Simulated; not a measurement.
# Calculated records

**Re(0001) + 4 layers Pt(111) / 4.0 Å vacuum / Re(0001): current against voltage**

The cell holds 26 atoms: 22 Re and 4 Pt. Cell: a = 2.761 Å, b = 2.761 Å, c = 71.692 Å, α = 90.0°, β = 90.0°, γ = 120.0°. It derives from Re and Pt. Regions: left lead, 15 atoms (11 Re and 4 Pt); right lead, 11 atoms (11 Re). Vacuum lies along c.

- method: plane-wave DFT, PBE, PAW files; density and current solved under bias between two reservoirs (Landauer), atoms on ideal sites; PAW set soft_1 (and 1 further level or step)
- program: unnamed code
- settings of one run: cutoff 420 eV, 8×8×1 k-mesh, Fermi-Dirac occupations, smearing width 0.1 eV, lead face Re(0001), overlayer Pt(111), overlayer layers 4, gap 4 A, plane to plane, PAW set soft 1
- cost: 2 runs, 28 min in all on 4 threads of Arm Neoverse V1, shared host (the runs of this entry)
- notes: The program’s warnings: xc potential rough in thin density. Spin-orbit coupling is left out, which matters for Pt and Re.
- conductance at 0 V: 1.5e14 S/m²
- current density at -1 V: -1.20e14 A/m²
- current density at -0.5 V: -6.91e13 A/m²
- current density at 0.5 V: 7.84e13 A/m²
- current density at 1 V: 1.61e14 A/m²
- voltage drop at 1 V: 0.890 V

The junction passes 1.6e14 A/m² at 1 V and has a conductance of 1.5e14 S/m² at 0 V. With 0.13 G0 per surface cell the junction lies between tunnelling and contact.

[Hosts, paths, dates, database ids (printed as entryN), source tags and the programs' standing remarks are cut or masked in the printed files.]
